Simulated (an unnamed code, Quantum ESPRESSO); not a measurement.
# 1T-SrI2, 1 layer in an electric field, part 6 of 6

Aim: how 1T-SrI2, 1 layer screens a field along its normal, and what the field does to its bands.

Quantum ESPRESSO 7.5; plane-wave DFT, PBE, GBRV ultrasoft pseudopotentials; geometry and cross-check by the unnamed code with PAW datasets.

So far. Step 14 (Valence density): The density integrates to 24.000 electrons, as the 24 of the input ask. Step 19 (Cross-check with the unnamed code: field 0.1 V/Å): At 0.1 V/Å the unnamed code's dipole is 0.0552 e Å against 0.0552 from pw.x.

### Step 22. SCF with pw.x, with eopreg = 0.01

How much does a setting matter? One run is repeated with a change.

Level of this step: plane-wave DFT, PBE, GBRV ultrasoft pseudopotentials (Quantum ESPRESSO 7.5).

File f1.w0.in:

```
&control
  prefix = 'f1.w0'
  outdir = './out'
  pseudo_dir = './pseudo'
  calculation = 'scf'
  tprnfor = .true.
  tefield = .true.
  dipfield = .true.
/
&system
  ibrav = 0
  nat = 3
  ntyp = 2
  ecutwfc = 40
  ecutrho = 200
  occupations = 'smearing'
  smearing = 'fd'
  degauss = 0.004
  edir = 3
  emaxpos = 0.97
  eopreg = 0.01
  eamp = 0.00194469
/
&electrons
  conv_thr = 1e-09
  mixing_beta = 0.4
  electron_maxstep = 120
  mixing_mode = 'plain'
/
ATOMIC_SPECIES
  I   126.9045  i_pbe_v1.uspp.F.UPF
  Sr  87.6200  sr_pbe_v1.uspp.F.UPF
CELL_PARAMETERS angstrom
  4.83498681517609 -0.00000000000000 0.00000000000000
  -2.41749340758804 4.18722140890531 -0.00000000000000
  0.00000000000000 0.00000000000000 20.91236221170000
ATOMIC_POSITIONS crystal
  I   0.666666666667 0.333333333333 0.414486425974
  Sr  0.000000000000 0.000000000000 0.500000029261
  I   0.333333333333 0.666666666667 0.585513544764
K_POINTS automatic
  6 6 1 0 0 0
```

The run is started by

```sh
$ OMP_NUM_THREADS=1 mpirun -n 4 pw.x -nk 2 -in f1.w0.in > f1.w0.out
```

Output:

```text
[banner, memory and clock lines left out]
Program PWSCF v.7.5 starts
[citation notice left out]

[...]
bravais-lattice index     =            0
     lattice parameter (alat)  =       9.1368  a.u.
     unit-cell volume          =    2857.0702 (a.u.)^3
     number of atoms/cell      =            3
     number of atomic types    =            2
     number of electrons       =        24.00
     number of Kohn-Sham states=           16
     kinetic-energy cutoff     =      40.0000  Ry
     charge density cutoff     =     200.0000  Ry
     scf convergence threshold =      1.0E-09
     mixing beta               =       0.4000
     number of iterations used =            8  plain     mixing
     Exchange-correlation= SLA  PW   PBE  PBE
                           (   1   4   3   4   0   0   0)

[...]
PseudoPot. # 1 for I  read from file:
     ./pseudo/i_pbe_v1.uspp.F.UPF
     Pseudo is Ultrasoft + core correction, Zval =  7.0
     Generated by new atomic code, or converted to UPF format
     Using radial grid of  893 points,  6 beta functions with:
                l(1) =   0
                l(2) =   0
                l(3) =   1
                l(4) =   1
                l(5) =   2
                l(6) =   2
     Q(r) pseudized with  8 coefficients,  rinner =    1.500   1.500   1.500
                                                       1.500   1.500

     PseudoPot. # 2 for Sr read from file:
     ./pseudo/sr_pbe_v1.uspp.F.UPF
     Pseudo is Ultrasoft + core correction, Zval = 10.0
     Generated by new atomic code, or converted to UPF format
     Using radial grid of  883 points,  6 beta functions with:
                l(1) =   0
                l(2) =   0
                l(3) =   1
                l(4) =   1
                l(5) =   2
                l(6) =   2
     Q(r) pseudized with  6 coefficients,  rinner =    1.400   1.400   1.400
                                                       1.400   1.400

     atomic species   valence    mass     pseudopotential
     I                 7.00   126.90450     I ( 1.00)
     Sr               10.00    87.62000     Sr( 1.00)

     No symmetry found

[...]
number of k points=    20  Fermi-Dirac smearing, width (Ry)=  0.0040
[...]
Dense  grid:   136635 G-vectors     FFT dimensions: (  45,  45, 180)

     Smooth grid:    97731 G-vectors     FFT dimensions: (  40,  40, 160)

     Check: negative core charge=   -0.000002

     Initial potential from superposition of free atoms

     starting charge      23.9661, renormalised to      24.0000

     negative rho (up, down):  6.334E-02 0.000E+00

     Adding external electric field

     Computed dipole along edir(3) :
        Dipole               -0.0000 Ry au,         -0.0000 Debye
        Dipole field         -0.0000 Ry au,

        E field amplitude [Ha a.u.]:  1.9447E-03
        Potential amp.        0.1522 Ry
        Total length         39.1235 bohr

     Starting wfcs are   21 randomized atomic wfcs

     Self-consistent Calculation

     iteration #  1     ecut=    40.00 Ry     beta= 0.40
     Davidson diagonalization with overlap
     ethr =  1.00E-02,  avg # of iterations =  3.0

     Threshold (ethr) on eigenvalues was too large:
     Diagonalizing with lowered threshold

     Davidson diagonalization with overlap
     ethr =  3.16E-04,  avg # of iterations =  5.5

     negative rho (up, down):  6.391E-02 0.000E+00

     Adding external electric field

     Computed dipole along edir(3) :
        Dipole                0.1337 Ry au,          0.3398 Debye
        Dipole field          0.0006 Ry au,

        E field amplitude [Ha a.u.]:  1.9447E-03
        Potential amp.        0.1062 Ry
        Total length         39.1235 bohr

     total energy              =    -201.81909468 Ry
     estimated scf accuracy    <       0.07238905 Ry

     iteration #  2     ecut=    40.00 Ry     beta= 0.40
[...]
negative rho (up, down):  6.473E-02 0.000E+00

[...]
Dipole                0.0674 Ry au,          0.1713 Debye
[...]
E field amplitude [Ha a.u.]:  1.9447E-03
[...]
total energy              =    -201.82632320 Ry
     estimated scf accuracy    <       0.00971927 Ry

     iteration #  3     ecut=    40.00 Ry     beta= 0.40
[...]
negative rho (up, down):  6.518E-02 0.000E+00

[...]
Dipole                0.1193 Ry au,          0.3032 Debye
[...]
E field amplitude [Ha a.u.]:  1.9447E-03
[...]
total energy              =    -201.82811795 Ry
     estimated scf accuracy    <       0.00175772 Ry

     iteration #  4     ecut=    40.00 Ry     beta= 0.40
[...]
negative rho (up, down):  6.563E-02 0.000E+00

[...]
Dipole                0.0994 Ry au,          0.2527 Debye
[...]
E field amplitude [Ha a.u.]:  1.9447E-03
[...]
total energy              =    -201.82845859 Ry
     estimated scf accuracy    <       0.00055193 Ry

     iteration #  5     ecut=    40.00 Ry     beta= 0.40
[...]
negative rho (up, down):  6.569E-02 0.000E+00

[...]
Dipole                0.1035 Ry au,          0.2631 Debye
[...]
E field amplitude [Ha a.u.]:  1.9447E-03
[...]
total energy              =    -201.82853548 Ry
     estimated scf accuracy    <       0.00003107 Ry

     iteration #  6     ecut=    40.00 Ry     beta= 0.40
[...]
negative rho (up, down):  6.563E-02 0.000E+00

[...]
Dipole                0.1052 Ry au,          0.2673 Debye
[...]
E field amplitude [Ha a.u.]:  1.9447E-03
[...]
total energy              =    -201.82854331 Ry
     estimated scf accuracy    <       0.00000345 Ry

     iteration #  7     ecut=    40.00 Ry     beta= 0.40
[...]
negative rho (up, down):  6.561E-02 0.000E+00

[...]
Dipole                0.1037 Ry au,          0.2636 Debye
[...]
E field amplitude [Ha a.u.]:  1.9447E-03
[...]
total energy              =    -201.82854483 Ry
     estimated scf accuracy    <       0.00000115 Ry

     iteration #  8     ecut=    40.00 Ry     beta= 0.40
[...]
negative rho (up, down):  6.561E-02 0.000E+00

[...]
Dipole                0.1043 Ry au,          0.2650 Debye
[...]
E field amplitude [Ha a.u.]:  1.9447E-03
[...]
total energy              =    -201.82854521 Ry
     estimated scf accuracy    <       0.00000025 Ry

     iteration #  9     ecut=    40.00 Ry     beta= 0.40
[...]
negative rho (up, down):  6.561E-02 0.000E+00

[...]
Dipole                0.1042 Ry au,          0.2650 Debye
[...]
E field amplitude [Ha a.u.]:  1.9447E-03
[...]
total energy              =    -201.82854524 Ry
     estimated scf accuracy    <       0.00000002 Ry

     iteration # 10     ecut=    40.00 Ry     beta= 0.40
[...]
negative rho (up, down):  6.561E-02 0.000E+00

[...]
Dipole                0.1043 Ry au,          0.2651 Debye
[...]
E field amplitude [Ha a.u.]:  1.9447E-03
[...]
total energy              =    -201.82854524 Ry
     estimated scf accuracy    <          4.1E-09 Ry

     iteration # 11     ecut=    40.00 Ry     beta= 0.40
[...]
negative rho (up, down):  6.561E-02 0.000E+00

[...]
Dipole                0.1043 Ry au,          0.2650 Debye
[...]
E field amplitude [Ha a.u.]:  1.9447E-03
[...]
End of self-consistent calculation

          k = 0.0000 0.0000 0.0000 ( 12133 PWs)   bands (ev):

   -37.7245 -19.7794 -19.7055 -19.7055 -14.6331 -14.3409  -5.3439  -4.5726
    -4.5726  -4.0432  -3.9374  -3.9374   0.5861   1.2223   1.2223   1.6173

          k = 0.0000 0.1925 0.0000 ( 12184 PWs)   bands (ev):

   -37.7240 -19.7717 -19.7275 -19.7090 -14.5718 -14.3506  -5.2618  -4.8046
    -4.5609  -4.3127  -4.0488  -3.9502   0.8507   1.3301   1.5159   1.6673

[...]
the Fermi energy is    -1.7922 ev

!    total energy              =    -201.82854525 Ry
     estimated scf accuracy    <          1.1E-10 Ry
     smearing contrib. (-TS)   =       0.00000000 Ry
     internal energy E=F+TS    =    -201.82854525 Ry

     The total energy is F=E-TS. E is the sum of the following terms:
     one-electron contribution =    -396.84976364 Ry
     hartree contribution      =     200.31560150 Ry
     xc contribution           =    -115.11316585 Ry
     ewald contribution        =     109.81914042 Ry
     electric field correction =      -0.00035768 Ry

     convergence has been achieved in  11 iterations

     negative rho (up, down):  6.561E-02 0.000E+00

     Forces acting on atoms (cartesian axes, Ry/au):

     atom    1 type  1   force =     0.00000003   -0.00000002   -0.00117394
     atom    2 type  2   force =     0.00000000    0.00000003    0.00198466
     atom    3 type  1   force =    -0.00000003   -0.00000000   -0.00081072

     Total force =     0.002444     Total SCF correction =     0.000025

[...]
```

Beside the run it was changed from:

```tsv
quantity	this run	unchanged run	difference
dipole along the normal (e·Å)	0.05517	0.05519	-2.1e-5
free energy (eV)	-2746.017	-2746.017	0
SCF iterations	11	8
```

The free energy moves by +0 meV an atom.

This run starts from superposed atoms, the unchanged one from a saved density, so their iteration counts don't compare.

The physical values in this table stay within 0.05 %.

### Step 23. A check by hand

α = Δp/E = (0.05519 − (0.00000)) e Å / 0.1 V/Å = 0.5519 e Å²/V; times e/(4πε₀) = 14.40 V Å this is 7.947 Å³. With A = 20.245 Å², 4πα/A = 4.933 Å.

### Step 24. What came out

```yaml
polarisability_along_the_normal_a_cell: 7.95 Å³
sheet_polarisability_4pi_alpha_a: 4.93 Å
dipole_without_a_field: 0 e·Å
kohn_sham_ionisation_potential_upper_face: 6.90 eV
gap_along_the_path_at_0_v_a: 4.35 eV
gap_along_the_path_at_0p2_v_a: 4.34 eV
gap_along_the_path_at_0p4_v_a: 4.31 eV
```

What this shows: The sheet answers a field with a polarisability of 7.95 Å³ a cell, or 4πα/A = 4.93 Å (PBE, GBRV ultrasoft). In pw.x the dipole follows the field linearly over the range tried. A perfect conductor 4.93 Å thick would screen alike; the outer atoms lie 3.58 Å apart. At 0.1 V/Å the sheet takes 0.493 eV off the potential drop. At 0.2 V/Å the gap along the path goes from 4.35 to 4.34 eV. Quantum ESPRESSO and the unnamed code give 7.948 and 7.947 Å³ for the polarisability (pw.x from 0 and 0.1 V/Å, the unnamed code from ±0.1 V/Å), which agree. The ions stay at their zero-field places, so this is the electrons' response alone. Semilocal gaps are too small, and in strong fields empty levels can belong to the vacuum. Spin-orbit coupling is left out; depending on the atoms that carry the levels of interest, it can split and shift them by tens to hundreds of meV.

[Logs are printed without paths, hosts, clocks, repeated set-up lines and the standing remarks that a program may print on its own settings, such as how far it seeks lower states.]

[Hosts, paths, dates, database ids (printed as entryN), source tags and the programs' standing remarks are cut or masked in the printed files.]

[Maps of the electrostatic potential energy from the unnamed code leave out the sawtooth potential of an applied field or a dipole correction, so their vacuum need not be flat; planar profiles and work functions include it.]
